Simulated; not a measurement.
**Interface layers in Mg/MoSe2/Mg**

Aim: how does a layer inserted at one face change the conductance of Mg/MoSe2/Mg? Both electrodes are Mg hcp(0001); the barrier is MoSe2 2H layers (two layers in the relaxed core). In the first transport cell, after relaxation, the nearest pair of electrode and barrier is Mg–Se at 2.71 Å, along the normal, at the lower face and Mg–Se at 2.70 Å, along the normal, at the upper one. Added layers are forced onto the same net, whatever their own spacing. All share a net of side 3.3 Å, which strains the lower electrode by +3.5 % and the barrier by +0.0 %, against typed lattice constants near PBE's. The first steps treat the bulk electrodes alone.

Main program and level: unnamed code; PBE+D3(BJ) DFT, plane waves, PAW files, in the first sound run; inputs show where later runs differ.

Most raw output is cut from this account.

### 1. Set-up

Symmetry: P6_3/mmc, No. 194, hexagonal system. The conventional cell has a = 3.300 Å, b = 3.300 Å, c = 5.065 Å, α = 90.00°, β = 90.00°, γ = 120.00°. Nearest to Mg lie 12 Mg at 3.17 to 3.30 Å.

As a file:

```cif
data_structure
_symmetry_space_group_name_H-M 'P6_3/mmc'
_symmetry_Int_Tables_number 194
_cell_length_a 3.3000
_cell_length_b 3.3000
_cell_length_c 5.0647
_cell_angle_alpha 90.000
_cell_angle_beta 90.000
_cell_angle_gamma 120.000
_cell_volume 47.77
loop_
_atom_site_label
_atom_site_type_symbol
_atom_site_symmetry_multiplicity
_atom_site_Wyckoff_symbol
_atom_site_fract_x
_atom_site_fract_y
_atom_site_fract_z
_atom_site_occupancy
Mg1 Mg 2 d 0.33333 0.66667 0.75000 1
```

### 2. The strained electrode

The electrode is held to the junction's net and relaxed along the normal; its spacing is used for the ideal lead layers.

Contents of input.yaml:

```yaml
crystal:
  lattice:
    - [3.3, 0.0, 0.0]
    - [-1.65, 2.8578838325, 0.0]
    - [0.0, 0.0, 5.0647241379]
  atoms:
    - { symbol: Mg, position: [0.0, 0.0, 0.0] }
    - { symbol: Mg, position: [0.3333333333, 0.6666666667, 0.5] }
kpoints:
  mp_grid: { grid: [12, 12, 6] }
scf:
  occupations: { method: fermi_dirac, width: 0.1 }
  max_iter: 150
hamiltonian:
  xc: pbe
  dispersion: d3bj
relax:
  f_tol: 0.01
  max_steps: 40
  cell: { fix: [a, b, angles] }
```

Launch:

```console
$ dft run input.yaml --threads 4 --pin off --max-ram 10240MiB --backend cpu --events-out ev --progress --plain --runs-dir out
```

The job ended after 2.4 s (4 threads of Arm Neoverse V2, shared host; peak memory 0.33 GiB).

Relaxation path:

| step | energy less that of the first step (eV) | largest force component (eV/Å) | pressure (GPa) | volume (Å³) |
| --- | --- | --- | --- | --- |
| 1 | 0.0000 | 0.0000 | -3.02 | 47.77 |
| 2 | -0.0044 | 0.0000 | -2.55 | 47.06 |
| 3 | -0.0049 | 0.0000 | -2.33 | 46.76 |
| 4* | -0.0049 | 0.0000 | -2.33 | 46.76 |

Relaxation steps marked * repeat the geometry before them on a plane-wave basis chosen anew for their cell, so energy and pressure can jump there.

The run keeps the 24 symmetry operations that it works with, so distortions that break them were not tested.

| conventional cell, symmetrised | before | after | change |
| --- | --- | --- | --- |
| a (Å) | 3.300 | 3.300 | +0.0 % |
| b (Å) | 3.300 | 3.300 | +0.0 % |
| c (Å) | 5.065 | 4.958 | -2.1 % |
| volume (Å³/atom) | 23.88 | 23.38 | -2.1 % |

Final coordinates:

```xyz
2
Lattice="3.3000 0.0000 0.0000 -1.6500 2.8579 0.0000 0.0000 0.0000 4.9582" Properties=species:S:1:pos:R:3 pbc="T T T"
Mg    0.0000    0.0000    0.0000
Mg    0.0000    1.9053    2.4791
```

Numbers from this step:

```
free energy  : -3848.1549 eV
Fermi energy : 5.468 eV
pressure     : -2.330 GPa
```

The cell shrank by 2.1 % in volume.

### 3. Relaxation, 14 atoms

System of this step: Mg/MoSe2/Mg. The cell holds 14 atoms: 8 Mg, 4 Se and 2 Mo. Cell: a = 3.300 Å, b = 3.300 Å, c = 46.834 Å, α = 90.0°, β = 90.0°, γ = 120.0°. Vacuum lies along c.

The starting distances are typed guesses, too rough for a quantity that is exponential in distance. A short slab in vacuum serves: only the barrier and the layers next to it are taken over, and later cells can add or drop layers in the barrier's middle. The dipole correction removes the field that unlike faces would set up across the vacuum. Dispersion is added because the sheets are held by van der Waals forces.

Contents of input.yaml:

```yaml
crystal:
  lattice:
    - [3.3, 0.0, 0.0]
    - [-1.65, 2.8578838325, 0.0]
    - [0.0, 0.0, 46.8341724138]
  atoms:
    - { symbol: Mg, position: [0.33333333, 0.66666667, 0.170815445] }
    - { symbol: Mg, position: [0.0, 0.0, 0.2248862642] }
    - { symbol: Mg, position: [0.33333333, 0.66666667, 0.2789570834] }
    - { symbol: Mg, position: [0.0, 0.0, 0.3330279026] }
    - { symbol: Se, position: [0.0, 0.0, 0.3949485014] }
    - { symbol: Mo, position: [0.66666667, 0.33333333, 0.4306062255] }
    - { symbol: Se, position: [0.0, 0.0, 0.4662639496] }
    - { symbol: Se, position: [0.66666667, 0.33333333, 0.5337360504] }
    - { symbol: Mo, position: [0.0, 0.0, 0.5693937745] }
    - { symbol: Se, position: [0.66666667, 0.33333333, 0.6050514986] }
    - { symbol: Mg, position: [0.66666667, 0.33333333, 0.6669720974] }
    - { symbol: Mg, position: [0.0, 0.0, 0.7210429166] }
    - { symbol: Mg, position: [0.66666667, 0.33333333, 0.7751137358] }
    - { symbol: Mg, position: [0.0, 0.0, 0.829184555] }
kpoints:
  mp_grid: { grid: [8, 8, 1] }
scf:
  occupations: { method: fermi_dirac, width: 0.1 }
  max_iter: 150
hamiltonian:
  xc: pbe
  dispersion: d3bj
efield:
  axis: 3
  dipole_correction: true
relax:
  f_tol: 0.04
  max_steps: 60
output:
  forces: true
```

It took 44 s on 4 threads; peak memory 1.3 GiB.

The steps of the relaxation:

| step | energy less that of the first step (eV) | largest force component (eV/Å) |
| --- | --- | --- |
| 1 | 0.0000 | 0.2915 |
| 2 | -0.0522 | 0.0937 |
| 3 | -0.0596 | 0.1800 |
| 4 | -0.0770 | 0.0689 |
| 5 | -0.0776 | 0.1390 |
| 6 | -0.0789 | 0.0026 |
| 7 | -0.0789 | 0.0027 |

Forces are held to the 6 operations that the run works with; a distortion that breaks them can't arise in this run.

The atoms that moved most (Å):

| atom | dx | dy | dz | length |
| --- | --- | --- | --- | --- |
| Mg14 | 0.000 | 0.000 | -0.458 | 0.458 |
| Mg1 | 0.000 | 0.000 | 0.455 | 0.455 |
| Mg13 | 0.000 | 0.000 | -0.426 | 0.426 |
| Mg2 | 0.000 | 0.000 | 0.424 | 0.424 |
| Mg12 | 0.000 | 0.000 | -0.369 | 0.369 |
| Mg3 | 0.000 | 0.000 | 0.366 | 0.366 |
| Mg11 | 0.000 | 0.000 | -0.267 | 0.267 |
| Mg4 | 0.000 | 0.000 | 0.267 | 0.267 |

This step gave:

```yaml
free_energy: -47186.6628 eV
fermi_energy: 5.003 eV
```

The largest force component on a free atom ends at 0.0027 eV/Å. At one or more of this run's solves the program warned of density in the dipole ramp over its bound, where dipole, forces and levels can be off.

### 4. T(E) of the junction, inserted clean, atomic planes in the barrier 6

This step: PBE DFT, plane waves, PAW files; ballistic transmission by layer matching between semi-infinite leads.

System of this step: Mg/MoSe2/Mg. The cell holds 28 atoms: 22 Mg, 4 Se and 2 Mo. Its edges and angles: a = 3.300 Å, b = 3.300 Å, c = 78.593 Å, α = 90.0°, β = 90.0°, γ = 120.0°. Regions: left electrode, 11 atoms (11 Mg); barrier, 6 atoms (4 Se and 2 Mo); right electrode, 11 atoms (11 Mg). Vacuum lies along c.

The relaxed core is set between ideal electrode layers (this cell holds 6 atomic planes between the electrodes; where that differs from the relaxed slab, whole periods were copied in or cut out without a new relaxation), which the solver continues as semi-infinite leads. A wide energy window on a coarse mesh (12×12) shows where the Fermi level lies against the barrier's bands; the projected density of states shows how far the metals' states reach in.

Contents of input.yaml:

```yaml
crystal:
  lattice:
    - [3.3, 0.0, 0.0]
    - [-1.65, 2.8578838325, 0.0]
    - [0.0, 0.0, 78.5932204003]
  atoms:
    - { symbol: Mg, position: [0.0, 0.0, 0.0890662065] }
    - { symbol: Mg, position: [0.33333333, 0.66666667, 0.1206094428] }
    - { symbol: Mg, position: [0.0, 0.0, 0.1521526792] }
    - { symbol: Mg, position: [0.33333333, 0.66666667, 0.1836959155] }
    - { symbol: Mg, position: [0.0, 0.0, 0.2152391518] }
    - { symbol: Mg, position: [0.33333333, 0.66666667, 0.2467823881] }
    - { symbol: Mg, position: [0.0, 0.0, 0.2783256244] }
    - { symbol: Mg, position: [0.33333333, 0.66666667, 0.3098688607] }
[... 16 atom lines left out ...]
    - { symbol: Mg, position: [0.0, 0.0, 0.8163040845] }
    - { symbol: Mg, position: [0.66666667, 0.33333333, 0.8478473208] }
    - { symbol: Mg, position: [0.0, 0.0, 0.8793905572] }
    - { symbol: Mg, position: [0.66666667, 0.33333333, 0.9109337935] }
kpoints:
  mp_grid: { grid: [12, 12, 1] }
scf:
  occupations: { method: fermi_dirac, width: 0.1 }
  max_iter: 150
hamiltonian:
  xc: pbe
output:
  transmission:
    kmesh: [12, 12]
    e_range: [-3, 3]
    de: 0.1
    leads: [[4, 6], [22, 24]]
  dos: { projected: true, e_range: [-6, 5], de: 0.05 }
  write_potential: true
  write_density: true
  volumetric_format: npy
```

Elapsed: 2.8 min, on 4 threads; peak memory 4.5 GiB; 11 min of CPU time.

This step gave:

| Item | Value |
| --- | --- |
| free energy | -74114.9177 eV |
| Fermi energy | 5.470 eV |
| level to which the leads are filled | 0 eV from the Fermi level |
| transmission at the Fermi level (a spin, zone mean) | 0.06964 |
| channels of the lower lead | 0.9236 |
| channels of the upper lead | 0.9236 |
| potential step in the lower lead | 42.7 meV |
| potential step in the upper lead | 7.2 meV |

One spin. Table of transmission, zone mean by energy, zero at the Fermi level:

energy (eV), transmission, zone mean and a bar:
```
    -3.00      0.209 #############
    -2.70      0.098 ######
    -2.40      0.062 ####
    -2.10      0.176 ###########
    -1.90      0.165 ##########
    -1.60      0.143 #########
    -1.30      0.007 
    -1.00      0.001 
    -0.70      0.002 
    -0.40      0.006 
    -0.10      0.031 ##
     0.00      0.070 ####
     0.10      0.130 ########
     0.40      0.255 ###############
     0.70      0.442 ###########################
     1.00      0.427 ##########################
     1.30      0.290 #################
     1.60      0.201 ############
     1.80      0.289 #################
     1.90      0.206 ############
     2.00      0.281 #################
     2.10      0.216 #############
     2.40      0.496 ##############################
     2.70      0.442 ###########################
     3.00      0.236 ##############
```

One spin. Open channels, zone mean against energy, zero at the Fermi level:

| energy (eV) | lower lead | upper lead |
| --- | --- | --- |
| -3.00 | 0.757 | 0.757 |
| -2.70 | 0.757 | 0.757 |
| -2.40 | 0.840 | 0.840 |
| -2.10 | 0.965 | 0.965 |
| -1.90 | 1.05 | 1.05 |
| -1.60 | 1.05 | 1.05 |
| -1.30 | 1.13 | 1.13 |
| -1.00 | 1.04 | 1.04 |
| -0.70 | 0.875 | 0.875 |
| -0.40 | 0.924 | 0.924 |
| -0.10 | 0.799 | 0.799 |
| 0.00 | 0.924 | 0.924 |
| 0.10 | 0.896 | 0.896 |
| 0.40 | 1.10 | 1.10 |
| 0.70 | 1.35 | 1.35 |
| 1.00 | 1.35 | 1.35 |
| 1.30 | 1.30 | 1.30 |
| 1.60 | 1.38 | 1.38 |
| 1.90 | 1.34 | 1.34 |
| 2.10 | 1.42 | 1.42 |
| 2.40 | 1.47 | 1.47 |
| 2.70 | 1.42 | 1.42 |
| 3.00 | 1.57 | 1.57 |

Transmission over k1 and k2. At 0.0000 eV from the Fermi level; zeros and values more than six decades under the largest are shown at that floor.

log10 of the mean of each cell; the least values stand at a floor. Values, 12 rows by 12 columns:
```
-3.4 -3.4 -1.6 -0.6 -0.6 -1.6 -3.4 -3.4 -3.5 -6.1 -6.1 -3.5
-6.1 -1.6 -1.8 -0.8 -0.1 -0.8 -1.8 -1.6 -6.1 -6.1 -1.6 -6.1
-1.5 -0.6 -0.8 -6.1 -6.1 -6.1 -6.1 -0.8 -0.6 -1.5 -6.1 -6.1
-6.1 -0.6 -0.1 -6.1 -3.1 -2.5 -3.1 -6.1 -0.1 -0.6 -6.1 -3.5
-3.4 -1.6 -0.8 -6.1 -2.5 -3.6 -3.6 -2.5 -6.1 -0.8 -1.6 -3.4
-3.2 -3.4 -1.8 -6.1 -3.1 -3.6 -6.1 -3.6 -3.1 -6.1 -1.8 -3.4
-3.4 -3.4 -1.6 -0.8 -6.1 -2.5 -3.6 -3.6 -2.5 -6.1 -0.8 -1.6
-6.1 -3.5 -6.1 -0.6 -0.1 -6.1 -3.1 -2.5 -3.1 -6.1 -0.1 -0.6
-1.5 -6.1 -6.1 -1.5 -0.6 -0.8 -6.1 -6.1 -6.1 -6.1 -0.8 -0.6
-6.1 -6.1 -1.6 -6.1 -6.1 -1.6 -1.8 -0.8 -0.1 -0.8 -1.8 -1.6
-3.4 -3.5 -6.1 -6.1 -3.5 -3.4 -3.4 -1.6 -0.6 -0.6 -1.6 -3.4
-3.2 -3.4 -6.1 -1.5 -6.1 -3.4 -3.2 -3.4 -6.1 -1.5 -6.1 -3.4
```
Columns: k1 (b1) from -0.5 to 0.417; rows upwards: k2 (b2) from -0.5 to 0.417.

Open channels of the lower lead over k1 and k2. At 0.0000 eV from the Fermi level.

Ten even steps from '_' (0.00) to '@' (3.00):
```
****--------******____**
__--------------____@@__
------________------____
__----__------__----__**
**----__--------__----**
****--__----------__--**
****----__--------__----
__**__----__------__----
--____------________----
____@@____--------------
****____******--------**
****__--__******__--__**
```
Columns: k1 (b1) from -0.5 to 0.417; rows upwards: k2 (b2) from -0.5 to 0.417.

Projected DOS an atom over height of the atomic layer and energy from the Fermi level. Layers: Mg Mg Mg Mg Mg Mg Mg Mg Mg Mg Mg Se Mo Se Se Mo Se Mg Mg Mg Mg Mg Mg Mg Mg Mg Mg Mg; projections on atoms miss part of the total, and the computed bands can run out at the top of the range; a column is the mean of 2 neighbouring layers, the last of those left over.

Ten even steps from '_' (0.00 states/eV) to '@' (1.54 states/eV), each cell a mean:
```
____________________________
____________________________
____________________________
____________________________
__________..::--..__________
__________..++++..__________
__________..****..__________
__________::@@%%::__________
..________::@@@@::________..
__________..::::..__________
____________....____________
..........________..__......
............::::............
..........::####::..........
::....::..::++++::..::....::
::..::....--****--....::..::
..........--****--..........
..........--++++--..........
..........--++++--..........
..........::----::..........
..........==++++==..........
__........::----::........__
```
Columns: height of the atomic layer (Å) from 8.24 to 70.3 (not evenly spaced); rows upwards: energy from the Fermi level (eV) from -6 to 5.

At the Fermi level the transmission is 0.070, as a zone mean for one spin on this coarse mesh. At the Fermi level the layers of this cell's barrier hold from 0.095 to 0.54 states an eV and atom: none is empty there, through tails of the electrodes' states or through bands of its own. In the worse lead the potential repeats within 43 meV, which the program flags as too much for a lead, so G carries that doubt.

### 5. Conductance, inserted clean, atomic planes in the barrier 6

The conductance needs T(E) within ten thermal energies of the Fermi level, on steps under 1.5 kT, and a finer mesh (30×30), since the current can rest on few wavevectors.

input.yaml, as its differences from that of step 4:

```diff
@@ -43,9 +43,5 @@
   transmission:
-    kmesh: [12, 12]
-    e_range: [-3, 3]
-    de: 0.1
+    kmesh: [30, 30]
+    e_range: [-0.26, 0.27]
+    de: 0.0375
     leads: [[4, 6], [22, 24]]
-  dos: { projected: true, e_range: [-6, 5], de: 0.05 }
-  write_potential: true
-  write_density: true
-  volumetric_format: npy
```

It took 3.5 min on 4 threads; peak memory 3.8 GiB.

Numbers from this step:

```
transmission at the Fermi level (a spin, zone mean) : 0.06271
channels of the lower lead                          : 0.9144
channels of the upper lead                          : 0.9144
ballistic conductance of the lower lead             : 7.28e14 S/m²
ballistic conductance of the upper lead             : 7.29e14 S/m²
junction conductance                                : 5.05e13 S/m²
error estimates by source, in the log's order       : 1.6, 8, 14.3, 39.8, 14.6 %
resistance-area product beyond the leads            : 0.01844 Ω um²
```

One spin. Transmission, zone mean against energy, zero at the Fermi level:

| energy (eV) | transmission, zone mean |
| --- | --- |
| -0.260 | 0.0110 |
| -0.223 | 0.0136 |
| -0.185 | 0.0171 |
| -0.147 | 0.0217 |
| -0.110 | 0.0280 |
| -0.072 | 0.0355 |
| -0.035 | 0.0454 |
| 0.003 | 0.0627 |
| 0.040 | 0.0752 |
| 0.077 | 0.0990 |
| 0.115 | 0.111 |
| 0.152 | 0.126 |
| 0.190 | 0.135 |
| 0.228 | 0.145 |
| 0.265 | 0.148 |

One spin. Table of open channels, zone mean, lower lead = upper lead by energy, zero at the Fermi level:

| energy (eV) | open channels, zone mean, lower lead = upper lead |
| --- | --- |
| -0.260 | 0.754 |
| -0.223 | 0.821 |
| -0.185 | 0.848 |
| -0.147 | 0.861 |
| -0.110 | 0.861 |
| -0.072 | 0.861 |
| -0.035 | 0.861 |
| 0.003 | 0.914 |
| 0.040 | 0.908 |
| 0.077 | 0.903 |
| 0.115 | 0.903 |
| 0.152 | 0.903 |
| 0.190 | 0.943 |
| 0.228 | 0.937 |
| 0.265 | 0.937 |

Transmission over k1 and k2. At 0.0025 eV from the Fermi level; zeros and values more than six decades under the largest are shown at that floor.

log10 of the mean of each cell; the least values stand at a floor. Values, 12 rows by 16 columns:
```
-3.3 -3.3 -2.1 -1.2 -0.7 -0.8 -1.4 -2.7 -3.3 -3.4 -3.5 -2.9 -2.1 -2.5 -3.6 -3.5
-3.6 -1.9 -2.0 -1.2 -0.5 -0.2 -0.5 -1.4 -2.1 -1.9 -2.6 -4.3 -1.4 -0.9 -1.4 -3.9
-1.3 -0.8 -0.8 -1.2 -1.6 -6.1 -2.6 -1.5 -1.6 -1.0 -0.8 -1.1 -1.7 -1.2 -1.4 -2.0
-1.4 -0.6 -0.3 -0.9 -6.1 -3.4 -2.9 -2.9 -3.7 -1.5 -0.4 -0.4 -0.9 -2.0 -3.8 -2.9
-3.5 -1.2 -0.6 -1.1 -6.1 -2.7 -2.8 -3.1 -2.8 -2.9 -4.0 -0.7 -0.7 -1.5 -3.4 -3.5
-3.2 -2.8 -1.6 -1.4 -6.1 -2.8 -3.0 -4.5 -4.3 -3.0 -2.8 -2.3 -1.4 -1.6 -2.9 -3.3
-3.3 -3.3 -2.1 -1.3 -1.1 -3.7 -2.8 -3.0 -3.9 -3.6 -2.7 -3.2 -1.9 -1.0 -1.5 -2.3
-3.5 -3.5 -2.5 -1.1 -0.5 -0.5 -4.3 -2.9 -2.7 -2.7 -2.6 -3.3 -6.1 -0.4 -0.5 -1.3
-1.7 -2.9 -5.1 -1.7 -0.9 -0.4 -0.6 -1.5 -6.1 -6.1 -6.1 -6.1 -2.0 -0.6 -0.4 -0.9
-1.9 -2.3 -0.9 -1.1 -1.9 -1.4 -1.2 -1.4 -1.5 -1.0 -0.6 -0.6 -1.1 -1.3 -1.2 -1.3
-3.4 -3.8 -1.5 -1.1 -3.4 -3.6 -3.5 -3.5 -2.4 -1.3 -0.5 -0.4 -0.7 -1.5 -2.9 -3.5
-3.3 -3.4 -3.6 -1.9 -1.8 -2.5 -3.4 -3.3 -3.3 -2.4 -1.6 -1.1 -1.1 -1.7 -3.4 -3.3
```
Columns: k1 (b1) from -0.5 to 0.467; rows upwards: k2 (b2) from -0.5 to 0.467.

G = 5.0e13 S/m² (1/G = 0.0198 Ω µm²). The largest error estimate is 40 %, from the leads' potential steps. In the worse lead the potential repeats within 43 meV, which the program flags as too much for a lead, so G carries that doubt. By hand, Landauer's formula with T at one energy: G = (e²/h) ΣT / A = 3.874e-5 S × 0.125 / 9.431 Å² = 5.2e13 S/m², with T summed over both spins. The printed value averages T over the Fermi window and is 0.98 times this.

(Continued in part 2 of 3.)

[Logs are printed without paths, hosts, clocks, repeated set-up lines and the standing remarks that a program may print on its own settings, such as how far it seeks lower states.]

[Hosts, paths, dates, database ids (printed as entryN), source tags and the programs' standing remarks are cut or masked in the printed files.]
